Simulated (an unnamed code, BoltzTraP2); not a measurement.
# Band extrema and thermoelectric coefficients of LiTlI2 (invented, CuAu-ordered zincblende type), part 2 of 3

How do electrons and holes move in LiTlI2 (invented, CuAu-ordered zincblende type)? Find the band edges, their curvature and the transport coefficients against doping.

unnamed code; DFT LDA, scalar-relativistic, plane waves, PAW.

So far, gap on the ground-state mesh (eV): step 2 (a first look on a coarse mesh) 0.561; step 3 (relaxing cell and atoms) 2.18.

## Step 4: Relaxing the structure

Band edges move by tens of meV for each per cent of volume, so cell and ions are relaxed before anything is read from the bands.

File input.yaml:

```yaml
crystal:
  lattice:
    - [4.7256096922, 0.0, 0.0]
    - [0.0, 4.7256096922, 0.0]
    - [0.0, 0.0, 7.1104746261]
  atoms:
    - { symbol: Li, position: [0.0, 0.0, 0.0] }
    - { symbol: Tl, position: [0.5, 0.5, 0.5] }
    - { symbol: I, position: [0.0, 0.5, 0.1853439954] }
    - { symbol: I, position: [0.5, 0.0, 0.8146560046] }
kpoints:
  mp_grid: { grid: [6, 6, 4] }
hamiltonian:
  xc: lda
scf:
  occupations: { method: gaussian, width: 0.02 }
output:
  forces: true
  stress: true
  eigenvalues: true
  write_density: true
  write_potential: true
  elf: true
  volumetric_format: npy
relax:
  adjacent_minimum: "off"
  f_tol: 0.005
  max_steps: 80
  cell: { stress_tol: 0.05 }
```

Command:

```
$ dft run input.yaml --threads 2 --pin off --max-ram 5120MiB --backend cpu --events-out ev --progress --plain --runs-dir out
```

Numbers of over 12 decimals in the logs are rounded to 6 here.

The program printed:

```text
[...]
Crystal: 4 atoms, lattice volume = 158.787 Å³
Basis set: ecut = 420 eV, 3111 PW (Γ)
Bands: 30, of which v1, the nominal top of the filled ones, is band 25 counted from 1 (24 counted from 0)
Symmetry: 8 space group operations
[...]
k-points: 30 of 144 (time reversal used)
[...]
SCF iter   1: F=—  HF=-26063.004614 eV  |F-HF|=—  |Δ(HF+E_count)|=         —  Δρ=4.00e-3  dr2=1.75e-2  ethr=1.77e-3  ⟨swp⟩=8.0  Hψ=4233  notcnv=0
[...]
SCF iter   7: F=-26062.996677 eV  HF=-26062.996677 eV  |F-HF|=7.42e-9  |Δ(HF+E_count)|=   1.53e-8  Δρ=1.49e-6  dr2=6.81e-9  ethr=2.00e-10  ⟨swp⟩=9.0  Hψ=5953  notcnv=0
SCF 1 converged in 7 iterations: F = -26062.996677 eV  dr2 = 6.81e-9
[...]
relax step   1: F+E_penalty+E_count = -26062.99667671 eV  Δ(F+E_penalty+E_count) = +0.000e0 eV  max|allowed force component| = 2.795e-3 eV/Å  Δτ_max = 0.0000 Å  P = +0.258 GPa  Ω = 158.787 Å³  (7 SCF iters, dr2 threshold 1.00e-7 eV, accepted)
Crystal: 4 atoms, lattice volume = 160.789 Å³
Basis set: ecut = 420 eV, 3135 PW (Γ)
[...]
SCF iter   5: F=-26062.999610 eV  HF=-26062.999610 eV  |F-HF|=4.78e-8  |Δ(HF+E_count)|=   5.89e-8  Δρ=5.89e-6  dr2=6.74e-8  ethr=8.00e-10  ⟨swp⟩=11.3  Hψ=6966  notcnv=0
SCF 2 converged in 5 iterations: F = -26062.999610 eV  dr2 = 6.74e-8
relax step   2: F+E_penalty+E_count = -26062.99960978 eV  Δ(F+E_penalty+E_count) = -2.933e-3 eV  max|allowed force component| = 1.592e-2 eV/Å  Δτ_max = 0.0122 Å  P = +0.048 GPa  Ω = 160.789 Å³  energy of the carried Pulay correction = -2.726e-4 eV  (5 SCF iters, dr2 threshold 4.00e-7 eV, accepted)
Crystal: 4 atoms, lattice volume = 161.794 Å³
Basis set: ecut = 420 eV, 3161 PW (Γ)
[...]
SCF iter   5: F=-26063.001268 eV  HF=-26063.001268 eV  |F-HF|=7.45e-9  |Δ(HF+E_count)|=   7.33e-8  Δρ=2.72e-6  dr2=1.72e-8  ethr=2.42e-10  ⟨swp⟩=10.9  Hψ=6824  notcnv=0
SCF 3 converged in 5 iterations: F = -26063.001268 eV  dr2 = 1.72e-8
relax step   3: F+E_penalty+E_count = -26063.00126833 eV  Δ(F+E_penalty+E_count) = -1.659e-3 eV  max|allowed force component| = 8.355e-3 eV/Å  Δτ_max = 0.0008 Å  P = -0.092 GPa  Ω = 161.794 Å³  energy of the carried Pulay correction = -4.084e-4 eV  (5 SCF iters, dr2 threshold 1.21e-7 eV, accepted)
[...]
relax step   4: F+E_penalty+E_count = -26063.00352236 eV  Δ(F+E_penalty+E_count) = -2.254e-3 eV  max|allowed force component| = 2.802e-3 eV/Å  Δτ_max = 0.0157 Å  P = -0.178 GPa  Ω = 162.154 Å³  energy of the carried Pulay correction = -4.591e-4 eV  (5 SCF iters, dr2 threshold 5.72e-8 eV, accepted)
[...]
relax step   5: F+E_penalty+E_count = -26063.00625968 eV  Δ(F+E_penalty+E_count) = -2.737e-3 eV  max|allowed force component| = 6.055e-3 eV/Å  Δτ_max = 0.0131 Å  P = -0.188 GPa  Ω = 160.956 Å³  energy of the carried Pulay correction = -3.043e-4 eV  (5 SCF iters, dr2 threshold 1.15e-7 eV, accepted)
[...]
relax step   6: F+E_penalty+E_count = -26063.00750230 eV  Δ(F+E_penalty+E_count) = -1.243e-3 eV  max|allowed force component| = 1.475e-3 eV/Å  Δτ_max = 0.0030 Å  P = -0.078 GPa  Ω = 159.468 Å³  energy of the carried Pulay correction = -1.044e-4 eV  (5 SCF iters, dr2 threshold 1.10e-7 eV, accepted)
[...]
relax step   7: F+E_penalty+E_count = -26063.00778456 eV  Δ(F+E_penalty+E_count) = -2.823e-4 eV  max|allowed force component| = 4.590e-4 eV/Å  Δτ_max = 0.0013 Å  P = -0.007 GPa  Ω = 158.780 Å³  energy of the carried Pulay correction = -1.039e-5 eV  (5 SCF iters, dr2 threshold 2.45e-8 eV, accepted)
[...]
SCF iter   5: F=-26063.007680 eV  HF=-26063.007680 eV  |F-HF|=7.28e-12  |Δ(HF+E_count)|=  5.09e-11  Δρ=1.04e-7  dr2=2.69e-11  ethr=1.00e-12  ⟨swp⟩=6.6  Hψ=3951  notcnv=0
SCF 8 converged in 5 iterations: F = -26063.007680 eV  dr2 = 2.69e-11
relax step   8: F+E_penalty+E_count = -26063.00768038 eV  Δ(F+E_penalty+E_count) = +1.042e-4 eV  max|allowed force component| = 5.371e-4 eV/Å  Δτ_max = 0.0000 Å  P = -0.011 GPa  Ω = 158.780 Å³  stress off target by 1.52e-2 GPa  SCF on the basis re-selected at this cell (its energy is not comparable with the rows above)  (5 SCF iters)
basis re-selected at this cell: Δ(F+E_penalty+E_count) = +1.042e-4 eV, ΔP = -0.004 GPa vs the last step (what re-selecting the basis moved, of the pressure what is left beyond the Pulay correction that the steps carried, after the strain that the cell walked since its last selection, with what the two solves' SCF thresholds leave and, on support functions, any second-order correction that the steps lacked; it is no measure of the basis error at this ecutwfc). The dense FFT grid was sized anew with the basis: this SCF ran on 32×32×54 points, the steps before it on 32×32×48, so part of this shift can come from that change (see relax.cell in the input reference). [rest of the remark cut]
SCF converged after 5 iterations
Free energy (F): -26063.007680 eV
[...]
Internal energy: -26063.007680 eV  (E = F + TS)
E sigma→0 (E₀):  -26063.007680 eV
Fermi energy:    4.385638 eV
[...]
--- Forces (eV/Å), atoms counted from 1 ---
  atom   1  Li    -0.00000000    -0.00000000     0.00000000
  atom   2  Tl     0.00000000    -0.00000000    -0.00000000
  atom   3  I     -0.00000000     0.00000000     0.00053710
  atom   4  I     -0.00000000     0.00000000    -0.00053710
  max |Σ_I F_I| component: 4.16e-17 eV/Å
--- Stress (GPa, compression-positive) ---
       -0.008879       0.000000      -0.000000
        0.000000      -0.008879      -0.000000
       -0.000000      -0.000000      -0.015162
  P = ⅓ Tr σ = -0.0110 GPa (-0.110 kbar)
--- Band table (eV; the first three rows and the last of 30) ---
  k-point 0: bands = [... 21 lower, 1.7324, 2.1374, 2.3964, 2.3964, 6.5903, 7.4158, 7.4158, 7.6108, ... 1 higher]
  k-point 1: bands = [... 21 lower, 1.5483, 2.2964, 2.2964, 2.8090, 6.3970, 7.3547, 7.5981, 7.5981, ... 1 higher]
  k-point 2: bands = [... 21 lower, 1.6334, 2.1770, 2.1770, 3.2536, 6.0752, 7.3161, 7.8092, 7.8092, ... 1 higher]
  k-point 29: bands = [... 21 lower, 1.1676, 1.1676, 1.1811, 3.1371, 6.2984, 6.2984, 7.6689, 8.1846, ... 1 higher]
--- Relaxed structure (7 steps of the walk, 7 accepted, 1 SCFs on fresh bases) ---
[...]
cell:  # Å, volume = 158.7805 Å³
    - [4.575265, 0.0, 0]
    - [0.0, 4.575265, 0.0]
    - [0, 0.0, 7.585158]
  atoms:
    - { symbol: Li, position: [0, 0.0, 0] }
    - { symbol: Tl, position: [0.5, 0.5, 0.500000] }
    - { symbol: I, position: [0, 0.5, 0.191471] }
    - { symbol: I, position: [0.5, 0.0, 0.808529] }
```

Elapsed: 56 s, on 2 threads of Arm Neoverse V2, shared host; peak memory 0.44 GiB; 1.9 min of CPU time.

Step by step:

```tsv
step	energy less that of the first step (eV)	largest force component (eV/Å)	pressure (GPa)	volume (Å³)
1	0.0000	0.0028	0.26	158.79
2	-0.0029	0.0159	0.05	160.79
3	-0.0046	0.0084	-0.09	161.79
4	-0.0068	0.0028	-0.18	162.15
5	-0.0096	0.0061	-0.19	160.96
6	-0.0108	0.0015	-0.08	159.47
7	-0.0111	0.0005	-0.01	158.78
8*	-0.0110	0.0005	-0.01	158.78
```

Relaxation steps marked * repeat the geometry before them on a plane-wave basis chosen anew for their cell, so energy and pressure can jump there.

The run keeps the 8 symmetry operations that it works with, so distortions that break them were not tested.

```tsv
conventional cell, symmetrised	before	after	change
a (Å)	4.726	4.575	-3.2 %
b (Å)	4.726	4.575	-3.2 %
c (Å)	7.110	7.585	+6.7 %
volume (Å³/atom)	39.70	39.70	-0.0 %
```

The atoms that moved most (Å, as changes of fractional coordinates times the final cell):

```tsv
atom	dx	dy	dz	length
I4	0.000	0.000	-0.046	0.046
I3	0.000	0.000	0.046	0.046
```

The relaxed structure:

```xyz
4
Lattice="4.5753 0.0000 0.0000 0.0000 4.5753 0.0000 0.0000 0.0000 7.5852" Properties=species:S:1:pos:R:3 pbc="T T T"
Li    0.0000    0.0000    0.0000
Tl    2.2876    2.2876    3.7926
I     0.0000    2.2876    1.4523
I     2.2876    0.0000    6.1328
```

This step gave:

* free energy: -26063.0077 eV
* pressure: -0.01097 GPa
* energy per atom: -6515.7519 eV
* VBM k: 0, 0, -0.5
* gap on the ground-state mesh: 2.264 eV
* direct gap on the ground-state mesh: 2.822 eV

Valence density in the ac plane at fractional y = 0.000, with atoms of Li and I within 0.2 Å of it. It is the smooth field of the valence electrons, not physical close to the nuclei.

Ten steps, logarithmic in the rise over the least value, from '_' (0 e/Å³) to '@' (16 e/Å³), each cell a mean:
```
##++......::::::::::....::**
--......::--====----::....::
____..::--==####**==::....__
____..::==**@@@@%%++--....__
____..::==##@@@@%%++--..____
____..::--++##%%##==::..____
______..::--======--::..____
________..::::--::::..______
__________..........________
____________________________
____________________________
____________________________
____________________________
____________________________
____________________________
____________________________
____________________________
____________________________
____________________________
____________________________
..________________________..
**==____________________..++
%%**..____..........____--##
```
Columns run along a (4.6 Å), rows up along c (7.6 Å). Atoms in or near the plane, at fractional coordinates: Li at (0.00, 0.00), I at (0.50, 0.81).

Electrostatic potential energy in the ac plane at fractional y = 0.000, with atoms of Li and I within 0.2 Å of it. With pseudopotentials it is smooth inside the atoms' cores, unlike the true potential.

Values in eV, 23 rows by 14 columns, each cell a mean:
```
-17 -14  -2   4   4   3  -1  -2   1   4   5   3  -7 -16
-10  -5   2   4   0  -8 -13 -14 -12  -4   2   3   0  -7
  2   3   4   2  -7 -15  -8  -4 -12 -13  -3   4   4   3
  6   6   6   1 -12  -9   7   8   2 -14  -8   4   6   6
  7   7   6   1 -12  -9   7   8   3 -14  -8   4   7   7
  8   8   7   3  -8 -15  -3   1  -8 -14  -4   5   7   8
  8   8   8   6   0 -10 -15 -15 -14  -6   3   7   8   8
  9   8   8   7   5   1  -3  -4  -2   3   6   8   8   8
  8   8   8   8   7   6   5   5   6   7   8   8   8   8
  8   8   8   8   8   8   7   7   7   8   8   8   8   8
  8   8   8   8   8   8   8   8   8   8   8   8   8   8
  8   8   8   8   8   8   8   8   8   8   8   8   8   8
  8   8   8   8   8   8   8   8   8   8   8   8   8   8
  8   8   8   8   8   8   8   8   8   8   8   8   8   8
  9   8   8   8   8   8   8   8   8   8   8   8   8   9
  8   8   8   8   8   8   8   8   8   8   8   8   8   8
  8   8   8   8   8   8   8   8   8   8   8   8   8   8
  8   8   8   8   8   8   9   9   8   8   8   8   8   8
  7   7   7   8   8   8   9   9   9   8   8   8   7   7
  4   5   6   7   8   8   9   9   8   8   8   7   6   5
 -4   0   4   6   7   8   8   8   8   8   7   5   2  -2
-16 -12   0   5   7   8   8   8   8   7   6   3  -5 -14
-17 -16  -4   4   6   7   6   6   7   7   6   2 -10 -17
```
Columns run along a (4.6 Å; values clipped at the 3rd and 97th percentile), rows up along c (7.6 Å). Atoms in or near the plane, at fractional coordinates: Li at (0.00, 0.00), I at (0.50, 0.81).

ELF in the ac plane at fractional y = 0.000, with atoms of Li and I within 0.2 Å of it. It is the smooth field of the valence electrons, not physical close to the nuclei.

Values in units of 1e-1, 23 rows by 14 columns, each cell a mean:
```
9.3 5.5 0.6 4.2 7.4 7.6 7.3 7.1 7.4 7.7 6.9 1.9 1.8 7.7
3.2 1.1 1.9 7.1 7.8 7.0 6.3 6.2 6.5 7.3 7.9 5.1 1.0 1.8
0.2 1.2 5.4 8.0 7.2 6.1 4.5 3.9 5.1 6.5 7.6 7.6 3.5 0.5
0.6 2.9 6.9 7.7 6.7 4.8 2.4 3.0 2.9 5.7 7.1 7.8 5.5 1.6
0.6 2.9 6.6 7.5 6.5 4.6 2.5 3.6 2.7 5.6 6.9 7.6 5.4 1.7
0.5 2.4 6.0 7.4 6.7 5.7 3.7 3.1 4.5 6.2 7.0 7.2 4.7 1.3
0.3 1.7 4.9 7.0 7.2 6.6 6.1 5.9 6.3 6.8 7.3 6.4 3.6 0.9
0.2 1.0 3.5 5.9 7.0 7.2 7.0 7.0 7.1 7.2 6.7 5.0 2.4 0.5
0.1 0.5 1.7 3.7 5.1 6.1 6.6 6.7 6.5 5.8 4.6 2.9 1.1 0.2
0.1 0.2 0.5 1.3 2.1 2.8 3.3 3.4 3.1 2.5 1.8 0.9 0.4 0.1
0.0 0.1 0.1 0.3 0.6 0.8 1.0 1.0 0.9 0.7 0.5 0.2 0.1 0.0
0.0 0.0 0.1 0.1 0.2 0.2 0.3 0.3 0.3 0.2 0.1 0.1 0.0 0.0
0.0 0.0 0.0 0.1 0.1 0.1 0.1 0.1 0.1 0.1 0.1 0.0 0.0 0.0
0.1 0.1 0.1 0.0 0.0 0.1 0.1 0.1 0.1 0.1 0.0 0.0 0.1 0.1
0.1 0.1 0.1 0.1 0.0 0.0 0.0 0.0 0.0 0.0 0.1 0.1 0.1 0.1
0.2 0.2 0.2 0.1 0.1 0.0 0.0 0.0 0.0 0.0 0.1 0.1 0.2 0.2
0.3 0.3 0.2 0.2 0.1 0.0 0.0 0.0 0.0 0.1 0.1 0.2 0.3 0.3
0.4 0.4 0.3 0.2 0.1 0.1 0.0 0.0 0.0 0.1 0.2 0.3 0.4 0.4
0.5 0.5 0.4 0.3 0.2 0.1 0.1 0.1 0.1 0.1 0.2 0.3 0.4 0.5
0.3 0.3 0.3 0.3 0.2 0.2 0.2 0.2 0.2 0.2 0.2 0.3 0.3 0.3
1.0 0.3 0.1 0.3 0.4 0.8 1.2 1.3 1.0 0.6 0.4 0.2 0.1 0.6
7.8 4.4 0.3 0.5 1.7 3.1 4.0 4.2 3.7 2.6 1.2 0.2 1.3 6.3
9.8 7.8 0.9 1.4 4.6 6.2 6.7 6.8 6.6 5.8 3.5 0.4 3.2 9.3
```
Columns run along a (4.6 Å), rows up along c (7.6 Å). Atoms in or near the plane, at fractional coordinates: Li at (0.00, 0.00), I at (0.50, 0.81).

## Step 5: Tight relaxation

The runs that follow take small differences, which need a base closer to rest than an ordinary relaxation gives.

File input.yaml:

```yaml
crystal:
  lattice:
    - [4.5752650937, 0.0, 0.0]
    - [0.0, 4.5752650937, 0.0]
    - [0.0, 0.0, 7.5851578305]
  atoms:
    - { symbol: Li, position: [0.0, 0.0, 0.0] }
    - { symbol: Tl, position: [0.5, 0.5, 0.5] }
    - { symbol: I, position: [0.0, 0.5, 0.191471167] }
    - { symbol: I, position: [0.5, 0.0, 0.808528833] }
kpoints:
  mp_grid: { grid: [6, 6, 4] }
hamiltonian:
  xc: lda
scf:
  occupations: { method: fixed }
output:
  forces: true
  stress: true
  eigenvalues: true
relax:
  adjacent_minimum: "off"
  f_tol: 0.001
  max_steps: 60
  cell: { stress_tol: 0.01 }
```

The program printed:

```text
[...]
Crystal: 4 atoms, lattice volume = 158.780 Å³
Basis set: ecut = 420 eV, 3113 PW (Γ)
Bands: 30, of which v1, the nominal top of the filled ones, is band 25 counted from 1 (24 counted from 0)
Symmetry: 8 space group operations
[...]
k-points: 30 of 144 (time reversal used)
[...]
--- Relaxed structure (2 steps of the walk, 2 accepted, 1 SCFs on fresh bases) ---
[...]
cell:  # Å, volume = 158.7008 Å³
    - [4.574672, 0.0, 0]
    - [0.0, 4.574672, 0.0]
    - [0, 0.0, 7.583316]
  atoms:
    - { symbol: Li, position: [0, 0.0, 0] }
    - { symbol: Tl, position: [0.5, 0.5, 0.500000] }
    - { symbol: I, position: [0, 0.5, 0.191446] }
    - { symbol: I, position: [0.5, 0.0, 0.808554] }
[key lines of the parts left out:]
SCF converged after 5 iterations
Free energy (F): -26063.007691 eV
Fermi energy:    3.259158 eV
P = ⅓ Tr σ = -0.0025 GPa (-0.025 kbar)
```

The job ended after 20 s (2 threads; peak memory 0.43 GiB; 40 s of CPU time).

Little changed from the start: no atom moved by 0.005 Å and no cell edge by 0.1 %.

This step gave:

```yaml
pressure: -0.002538 GPa
volume_per_atom: 39.68 Å³
gap_on_the_ground_state_mesh: 2.263 eV
direct_gap_on_the_ground_state_mesh: 2.821 eV
```

## Step 6: Band mesh and path

A mesh of 12×12×8 points at fixed density shows where the extrema lie and feeds the interpolation.

File input.yaml:

```yaml
crystal:
  lattice:
    - [4.5746715792, 0.0, 0.0]
    - [0.0, 4.5746715792, 0.0]
    - [0.0, 0.0, 7.5833157565]
  atoms:
    - { symbol: Li, position: [0.0, 0.0, 0.0] }
    - { symbol: Tl, position: [0.5, 0.5, 0.5] }
    - { symbol: I, position: [0.0, 0.5, 0.1914459078] }
    - { symbol: I, position: [0.5, 0.0, 0.8085540922] }
kpoints:
  mp_grid: { grid: [6, 6, 4] }
  band_path:
    path:
      - [[0.0, 0.0, 0.0], [0.0, 0.5, 0.0], [0.5, 0.5, 0.0], [0.0, 0.0, 0.0], [0.0, 0.0, 0.5], [0.0, 0.5, 0.5], [0.5, 0.5, 0.5], [0.0, 0.0, 0.5]]
      - [[0.0, 0.5, 0.0], [0.0, 0.5, 0.5]]
      - [[0.5, 0.5, 0.0], [0.5, 0.5, 0.5]]
    npoints: 8
hamiltonian:
  xc: lda
scf:
  occupations: { method: gaussian, width: 0.01 }
  n_extra_bands: 10
output:
  eigenvalues: true
  boltztrap: { nscf_kmesh: [12, 12, 8] }
checkpoint:
  read: start.run
  write: ck
  compress: false
  write_wavefunctions: false
  write_every: 100000
```

The program printed:

```text
[...]
Crystal: 4 atoms, lattice volume = 158.701 Å³
Basis set: ecut = 420 eV, 3113 PW (Γ)
Bands: 35, of which v1, the nominal top of the filled ones, is band 25 counted from 1 (24 counted from 0)
Symmetry: 8 space group operations
[...]
k-points: 30 of 144 (time reversal used)
[...]
SCF iter   3: F=-26063.007691 eV  HF=-26063.007691 eV  |F-HF|=1.13e-10  |Δ(HF+E_count)|=  8.73e-11  Δρ=2.73e-7  dr2=1.44e-10  ethr=1.00e-12  ⟨swp⟩=1.3  Hψ=2237  notcnv=0
SCF 1 converged in 3 iterations: F = -26063.007691 eV  dr2 = 1.44e-10
[...]
NSCF: frozen V_eff on 75 k-points
[...]
SCF converged after 3 iterations
Free energy (F): -26063.007691 eV
[...]
Internal energy: -26063.007691 eV  (E = F + TS)
E sigma→0 (E₀):  -26063.007691 eV
Fermi energy:    4.390501 eV
[...]
--- Band table (eV; the first three rows and the last of 30) ---
  k-point 0: bands = [... 21 lower, 1.7365, 2.1422, 2.4008, 2.4008, 6.5951, 7.4208, 7.4208, 7.6160, ... 6 higher]
  k-point 1: bands = [... 21 lower, 1.5516, 2.3007, 2.3007, 2.8141, 6.4021, 7.3592, 7.6034, 7.6034, ... 6 higher]
  k-point 2: bands = [... 21 lower, 1.6367, 2.1811, 2.1811, 3.2592, 6.0801, 7.3204, 7.8149, 7.8149, ... 6 higher]
  k-point 29: bands = [... 21 lower, 1.1710, 1.1710, 1.1847, 3.1428, 6.3035, 6.3035, 7.6739, 8.1895, ... 6 higher]
```

Wall time 48 s (2 threads); peak memory 0.62 GiB; 95 s of CPU time.

Electronic bands along the path, in eV, zero at the Fermi level of the run; v1 is the highest filled band, c1 the lowest empty one:

```tsv
point	v4	v3	v2	v1	c1	c2	c3	c4
Γ	-2.65	-2.25	-1.99	-1.99	2.21	3.03	3.03	3.23
halfway	-2.74	-2.71	-2.03	-1.36	1.73	2.90	3.28	3.77
X	-3.15	-2.50	-2.15	-1.14	1.72	2.65	3.61	3.97
halfway	-3.19	-2.90	-2.74	-1.52	1.41	2.02	3.66	4.59
M	-3.14	-3.13	-3.12	-2.19	1.13	1.13	3.79	4.44
halfway	-3.33	-2.72	-2.49	-1.36	1.67	2.27	3.61	5.01
Γ	-2.65	-2.25	-1.99	-1.99	2.21	3.03	3.03	3.23
halfway	-2.84	-2.09	-2.09	-1.58	2.01	2.97	3.21	3.21
Z	-2.75	-2.21	-2.21	-1.13	1.69	2.93	3.42	3.42
halfway	-2.73	-2.64	-2.17	-1.50	2.02	2.65	3.42	3.62
R	-2.65	-2.50	-2.34	-2.14	1.30	3.39	3.41	4.09
halfway	-3.12	-2.85	-2.72	-1.53	1.59	2.19	3.94	3.97
A	-3.22	-3.22	-3.21	-1.25	1.91	1.91	3.28	3.80
halfway	-3.16	-2.87	-2.36	-1.47	2.02	2.31	3.49	4.63
Z	-2.75	-2.21	-2.21	-1.13	1.69	2.93	3.42	3.42
jump to X	-3.15	-2.50	-2.15	-1.14	1.72	2.65	3.61	3.97
halfway	-2.87	-2.50	-2.15	-1.61	1.51	3.02	3.49	4.02
R	-2.65	-2.50	-2.34	-2.14	1.30	3.39	3.41	4.09
jump to M	-3.14	-3.13	-3.12	-2.19	1.13	1.13	3.79	4.44
halfway	-3.18	-3.18	-3.17	-1.66	1.45	1.45	3.81	4.07
A	-3.22	-3.22	-3.21	-1.25	1.91	1.91	3.28	3.80
```

The path shows an indirect gap of 2.26 eV (valence top at Z, conduction bottom at M). The least direct gap is 2.82 eV.

(Continued in part 3 of 3.)

[Launcher and loader lines and one remark on files are left out of these logs.]

[Logs are printed without paths, hosts, clocks, repeated set-up lines and the standing remarks that a program may print on its own settings, such as how far it seeks lower states.]

[Hosts, paths, dates, database ids (printed as entryN), source tags and the programs' standing remarks are cut or masked in the printed files.]
